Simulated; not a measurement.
# Magnetoresistance across the layers: Cu(100) / 2 Ni(100) / 7 Cu(100) / 2 Ni(100) / Cu(100), part 2 of 2

Aim: conductance with parallel and antiparallel films against the spacer's thickness, first Cu(100) / 2 Ni(100) / 7 Cu(100) / 2 Ni(100) / Cu(100).

unnamed code; plane-wave DFT, PBE, PAW files, collinear spin; ballistic transport by layer matching (Landauer), zero bias; PAW set soft_1.

So far, junction conductance per cell (G₀): step 2 (parallel, 7-layer spacer) 0.624; step 3 (other starting moments, alignment antiparallel) 0.547; step 6 (Cu(100) / 2 Ni(100) / 8 Cu(100) / 2 Ni(100) / Cu(100), spacer …) 0.624. Also lead conductance per cell (G₀): step 2 0.913; step 3 0.913.

## Step 7: Antiparallel, 8-layer spacer, spacer layers 8, alignment antiparallel

Contents of input.yaml:

```yaml
crystal:
  lattice:
    - [2.5561627297, 0.0, 0.0]
    - [0.0, 2.5561627297, 0.0]
    - [0.0, 0.0, 39.2324172907]
  atoms:
    - { symbol: Cu, position: [0.0, 0.0, 0.0230355421] }
    - { symbol: Cu, position: [0.5, 0.5, 0.0691066263] }
    - { symbol: Cu, position: [0.0, 0.0, 0.1151777105] }
    - { symbol: Cu, position: [0.5, 0.5, 0.1612487947] }
    - { symbol: Cu, position: [0.0, 0.0, 0.2073198789] }
    - { symbol: Ni, position: [0.5, 0.5, 0.2516954815], spin: 1.0 }
    - { symbol: Ni, position: [0.0, 0.0, 0.2943756027], spin: 1.0 }
    - { symbol: Cu, position: [0.5, 0.5, 0.3387512053] }
    - { symbol: Cu, position: [0.0, 0.0, 0.3848222895] }
    - { symbol: Cu, position: [0.5, 0.5, 0.4308933737] }
    - { symbol: Cu, position: [0.0, 0.0, 0.4769644579] }
    - { symbol: Cu, position: [0.5, 0.5, 0.5230355421] }
    - { symbol: Cu, position: [0.0, 0.0, 0.5691066263] }
    - { symbol: Cu, position: [0.5, 0.5, 0.6151777105] }
    - { symbol: Cu, position: [0.0, 0.0, 0.6612487947] }
    - { symbol: Ni, position: [0.5, 0.5, 0.7056243973], spin: -1.0 }
    - { symbol: Ni, position: [0.0, 0.0, 0.7483045185], spin: -1.0 }
    - { symbol: Cu, position: [0.5, 0.5, 0.7926801211] }
    - { symbol: Cu, position: [0.0, 0.0, 0.8387512053] }
    - { symbol: Cu, position: [0.5, 0.5, 0.8848222895] }
    - { symbol: Cu, position: [0.0, 0.0, 0.9308933737] }
    - { symbol: Cu, position: [0.5, 0.5, 0.9769644579] }
magnetization:
  spin_polarized: true
kpoints:
  mp_grid: { grid: [16, 16, 1] }
hamiltonian:
  xc: pbe
  pseudopotentials: { kind: paw, paw: { folder: soft_1 } }
scf:
  occupations: { method: fermi_dirac, width: 0.05 }
output:
  transmission:
    leads: [[0, 1]]
    kmesh: [24, 24]
    e_range: [-0.27, 0.27]
    de: 0.036
  write_potential: true
  write_density: true
  volumetric_format: npy
```

Launch:

```sh
> dft run input.yaml --threads 8 --pin off --max-ram 15360MiB --backend cpu --events-out ev --progress --plain --runs-dir out
```

The job ended after 15 min (8 threads of Arm Neoverse N1, shared host; peak memory 5.5 GiB; 1.9 h of CPU time).

Numbers from this step:

* free energy: -142612.0903 eV
* energy at zero smearing: -142612.0298 eV
* absolute magnetization: 1.909 μB
* estimated errors of the lead's conductance: 0, 4.5, 0.1 % (band edges, k-mesh, distance from neutral)
* lead conductance per cell: 0.9142 G₀
* conductance of the junction: 6.46e14 S/m²
* junction conductance per cell: 0.5448 G₀
* estimated errors of the junction's conductance: 0.5, 0, 5.4, 3, 0.4 % (energy step, band edges, k-mesh, leads' steps, distance from neutral)
* area resistance that the stack adds (contact term taken off, spin by spin): 0.6255 fΩ m²

Per spin. The transmission, zone mean, T up = T down by energy, zero at the Fermi level:

| energy (eV) | transmission, zone mean, T up = T down |
| --- | --- |
| -0.270 | 0.479 |
| -0.234 | 0.474 |
| -0.198 | 0.472 |
| -0.162 | 0.523 |
| -0.126 | 0.545 |
| -0.090 | 0.578 |
| -0.054 | 0.529 |
| -0.018 | 0.513 |
| 0.018 | 0.564 |
| 0.054 | 0.580 |
| 0.090 | 0.621 |
| 0.126 | 0.661 |
| 0.162 | 0.674 |
| 0.198 | 0.691 |
| 0.234 | 0.690 |
| 0.270 | 0.696 |

The conductance of the junction is 6.5e14 S/m², 13 % under the 7.4e14 S/m² of the last finished run.

## Step 8: Magnetoresistance, 8-layer spacer

This step: plane-wave DFT, PBE, PAW files, collinear spin; ballistic transport by layer matching (Landauer), zero bias; (parallel - antiparallel) / antiparallel conductance; PAW set soft_1.

Numbers from this step:

```
parallel          : 7.40e14
antiparallel      : 6.46e14
magnetoresistance : 14.56 %
```

Parallel films pass 0.740 and antiparallel ones 0.646×10¹⁵ S/m², a magnetoresistance of 15 %: one spin passes both films easily only when they are parallel.

## Step 9: Coupling energy, 8-layer spacer

This step: plane-wave DFT, PBE, PAW files, collinear spin; ballistic transport by layer matching (Landauer), zero bias; (E parallel - E antiparallel) / 2A, printed in mJ/m^2; PAW set soft_1.

This step gave:

```yaml
e_parallel_less_e_antiparallel: -0.001431 eV
coupling_of_the_two_films: -1.754 mJ/m²
```

The parallel state lies lower, by 1.4 meV per cell.

## Step 10: Parallel, 9-layer spacer, spacer layers 9

The spacer grows to 9 layers, parallel moments first.

This step: plane-wave DFT, PBE, PAW files, collinear spin; ballistic transport by layer matching (Landauer), zero bias; PAW set soft_1.

System of this step: Cu(100) / 2 Ni(100) / 9 Cu(100) / 2 Ni(100) / Cu(100). The cell holds 24 atoms: 20 Cu and 4 Ni. Cell: a = 2.556 Å, b = 2.556 Å, c = 42.847 Å, α = 90.0°, β = 90.0°, γ = 90.0°. It derives from Cu and Ni. Regions: lead, 11 atoms (11 Cu); films, 13 atoms (4 Ni and 9 Cu). The structure is stacked along c, and the current runs across the ab planes.

input.yaml, the sections that differ from step 7:

```yaml
crystal:
  lattice:
    - [2.5561627297, 0.0, 0.0]
    - [0.0, 2.5561627297, 0.0]
    - [0.0, 0.0, 42.8473772907]
  atoms:
    - { symbol: Cu, position: [0.0, 0.0, 0.0210920728] }
    - { symbol: Cu, position: [0.5, 0.5, 0.0632762183] }
    - { symbol: Cu, position: [0.0, 0.0, 0.1054603639] }
    - { symbol: Cu, position: [0.5, 0.5, 0.1476445094] }
    - { symbol: Cu, position: [0.0, 0.0, 0.189828655] }
    - { symbol: Ni, position: [0.5, 0.5, 0.2304603639], spin: 1.0 }
    - { symbol: Ni, position: [0.0, 0.0, 0.2695396361], spin: 1.0 }
    - { symbol: Cu, position: [0.5, 0.5, 0.310171345] }
    - { symbol: Cu, position: [0.0, 0.0, 0.3523554906] }
    - { symbol: Cu, position: [0.5, 0.5, 0.3945396361] }
    - { symbol: Cu, position: [0.0, 0.0, 0.4367237817] }
    - { symbol: Cu, position: [0.5, 0.5, 0.4789079272] }
    - { symbol: Cu, position: [0.0, 0.0, 0.5210920728] }
    - { symbol: Cu, position: [0.5, 0.5, 0.5632762183] }
    - { symbol: Cu, position: [0.0, 0.0, 0.6054603639] }
    - { symbol: Cu, position: [0.5, 0.5, 0.6476445094] }
    - { symbol: Ni, position: [0.0, 0.0, 0.6882762183], spin: 1.0 }
    - { symbol: Ni, position: [0.5, 0.5, 0.7273554906], spin: 1.0 }
    - { symbol: Cu, position: [0.0, 0.0, 0.7679871995] }
    - { symbol: Cu, position: [0.5, 0.5, 0.810171345] }
    - { symbol: Cu, position: [0.0, 0.0, 0.8523554906] }
    - { symbol: Cu, position: [0.5, 0.5, 0.8945396361] }
    - { symbol: Cu, position: [0.0, 0.0, 0.9367237817] }
    - { symbol: Cu, position: [0.5, 0.5, 0.9789079272] }
# magnetization, kpoints, hamiltonian, scf, output: as in step 7
```

Elapsed: 9.6 min, on 8 threads; peak memory 6.3 GiB.

Numbers from this step:

- free energy: -155862.4516 eV
- energy at zero smearing: -155862.3879 eV
- Fermi energy: 16.53 eV
- magnetization: 1.635 μB
- absolute magnetization: 1.996 μB
- step of the lead's potential: 0.8 meV
- estimated errors of the lead's conductance: 0, 4.6, 0.2 % (band edges, k-mesh, distance from neutral)
- lead conductance per cell: 0.9122 G₀
- conductance of the junction: 7.36e14 S/m²
- junction conductance per cell: 0.6204 G₀
- estimated errors of the junction's conductance: 0, 0, 4.2, 0.5, 1.2 % (energy step, band edges, k-mesh, leads' steps, distance from neutral)
- area resistance that the stack adds (contact term taken off, spin by spin): 0.3043 fΩ m²

Per spin. Transmission, zone mean against energy, zero at the Fermi level:

| energy (eV) | T up | T down |
| --- | --- | --- |
| -0.270 | 0.682 | 0.468 |
| -0.234 | 0.680 | 0.459 |
| -0.198 | 0.687 | 0.418 |
| -0.162 | 0.701 | 0.444 |
| -0.126 | 0.737 | 0.484 |
| -0.090 | 0.745 | 0.510 |
| -0.054 | 0.741 | 0.478 |
| -0.018 | 0.752 | 0.445 |
| 0.018 | 0.764 | 0.490 |
| 0.054 | 0.774 | 0.513 |
| 0.090 | 0.767 | 0.603 |
| 0.126 | 0.771 | 0.634 |
| 0.162 | 0.777 | 0.648 |
| 0.198 | 0.790 | 0.649 |
| 0.234 | 0.787 | 0.679 |
| 0.270 | 0.797 | 0.689 |

The conductance of the junction is 7.4e14 S/m², 14 % over the 6.5e14 S/m² of the last finished run.

## Step 11: Antiparallel, 9-layer spacer, spacer layers 9, alignment antiparallel

Edit input.yaml of step 10 so:

```diff
@@ -22,4 +22,4 @@
     - { symbol: Cu, position: [0.5, 0.5, 0.6476445094] }
-    - { symbol: Ni, position: [0.0, 0.0, 0.6882762183], spin: 1.0 }
-    - { symbol: Ni, position: [0.5, 0.5, 0.7273554906], spin: 1.0 }
+    - { symbol: Ni, position: [0.0, 0.0, 0.6882762183], spin: -1.0 }
+    - { symbol: Ni, position: [0.5, 0.5, 0.7273554906], spin: -1.0 }
     - { symbol: Cu, position: [0.0, 0.0, 0.7679871995] }
```

Run time: 18 min. Hardware: 8 threads; peak memory 6.5 GiB.

This step gave:

- free energy: -155862.4509 eV
- energy at zero smearing: -155862.3865 eV
- absolute magnetization: 1.951 μB
- step of the lead's potential: 1.4 meV
- lead conductance per cell: 0.9121 G₀
- conductance of the junction: 6.52e14 S/m²
- junction conductance per cell: 0.5497 G₀
- estimated errors of the junction's conductance: 0.3, 0, 5.4, 1.3, 1.5 % (energy step, band edges, k-mesh, leads' steps, distance from neutral)
- area resistance that the stack adds (contact term taken off, spin by spin): 0.6095 fΩ m²

Per spin. Transmission, zone mean, T up = T down against energy, zero at the Fermi level:

| energy (eV) | transmission, zone mean, T up = T down |
| --- | --- |
| -0.270 | 0.470 |
| -0.234 | 0.467 |
| -0.198 | 0.470 |
| -0.162 | 0.509 |
| -0.126 | 0.539 |
| -0.090 | 0.564 |
| -0.054 | 0.550 |
| -0.018 | 0.516 |
| 0.018 | 0.566 |
| 0.054 | 0.577 |
| 0.090 | 0.619 |
| 0.126 | 0.652 |
| 0.162 | 0.664 |
| 0.198 | 0.683 |
| 0.234 | 0.691 |
| 0.270 | 0.704 |

The conductance of the junction is 6.5e14 S/m², 11 % under the 7.4e14 S/m² of the last finished run.

## Step 12: Cost and result by level

Times are for 8 threads of Arm Neoverse N1, shared host. Results by setting:

| no. | spacer layers | alignment | conductance of the junction (S/m²) | magnetization (μB) | time | memory (GiB) |
| --- | --- | --- | --- | --- | --- | --- |
| 1 | 7 | parallel | 7.39e14 | 1.591 | 8.2 min | 5.4 |
| 2 | 7 | antiparallel | 6.49e14 | -3.25e-5 | 14 min | 5.5 |
| 3 | 8 | parallel | 7.40e14 | 1.636 | 7.7 min | 5.4 |
| 4 | 8 | antiparallel | 6.46e14 | -4.43e-7 | 15 min | 5.5 |
| 5 | 9 | parallel | 7.36e14 | 1.635 | 9.6 min | 6.3 |
| 6 | 9 | antiparallel | 6.52e14 | 4.12e-5 | 18 min | 6.5 |

## Step 13: Magnetoresistance, 9-layer spacer

This step: plane-wave DFT, PBE, PAW files, collinear spin; ballistic transport by layer matching (Landauer), zero bias; (parallel - antiparallel) / antiparallel conductance; PAW set soft_1.

Numbers from this step:

```
parallel          : 7.36e14
antiparallel      : 6.52e14
magnetoresistance : 12.86 %
```

Parallel films pass 0.736 and antiparallel ones 0.652×10¹⁵ S/m², a magnetoresistance of 13 %: one spin passes both films easily only when they are parallel.

## Step 14: Coupling energy, 9-layer spacer

This step: plane-wave DFT, PBE, PAW files, collinear spin; ballistic transport by layer matching (Landauer), zero bias; (E parallel - E antiparallel) / 2A, printed in mJ/m^2; PAW set soft_1.

This step gave:

| Property | Result |
| --- | --- |
| E parallel less E antiparallel | -0.001443 eV |
| coupling of the two films | -1.769 mJ/m² |

The parallel state lies lower, by 1.4 meV per cell.

## Step 15: Magnetoresistance against the spacer

This step: plane-wave DFT, PBE, PAW files, collinear spin; ballistic transport by layer matching (Landauer), zero bias; against the spacer's thickness; PAW set soft_1.

The magnetoresistance by spacer:

| spacer (layers) | magnetoresistance (%) |
| --- | --- |
| 7.000 | 14.0 |
| 8.000 | 14.6 |
| 9.000 | 12.9 |

## Step 16: Coupling against the spacer

Coupling of the two films against spacer:

| spacer (layers) | coupling of the two films (mJ/m²) |
| --- | --- |
| 7.000 | 2.56 |
| 8.000 | -1.75 |
| 9.000 | -1.77 |

## Step 17: Summary of results

```yaml
magnetoresistance_7_spacer_layers: 14.0 %
magnetoresistance_8_spacer_layers: 14.6 %
magnetoresistance_9_spacer_layers: 12.9 %
e_parallel_less_e_antiparallel_7_spacer_layers: 2.09 meV
e_parallel_less_e_antiparallel_8_spacer_layers: -1.43 meV
e_parallel_less_e_antiparallel_9_spacer_layers: -1.44 meV
```

The ballistic magnetoresistance lies between 13 and 15 % over these spacers. The energy difference changes sign 1 time along the series. Oscillations are known from such multilayers, but so few spacers, one k-point along the stack and the coupling across the lead don't show one. The cell repeats, so the films also couple across the lead, and with one k-point along the stack and this mesh differences under about 1 meV aren't converged. Interfaces are ideal and not relaxed. One magnetic start was tried for each arrangement, and the two spins conduct in parallel without mixing. Ni(100) is stretched by 2.6 % in plane to fit Cu(100), at its own atomic volume.

[Logs are printed without paths, hosts, clocks, repeated set-up lines and the standing remarks that a program may print on its own settings, such as how far it seeks lower states.]

[Hosts, paths, dates, database ids (printed as entryN), source tags and the programs' standing remarks are cut or masked in the printed files.]
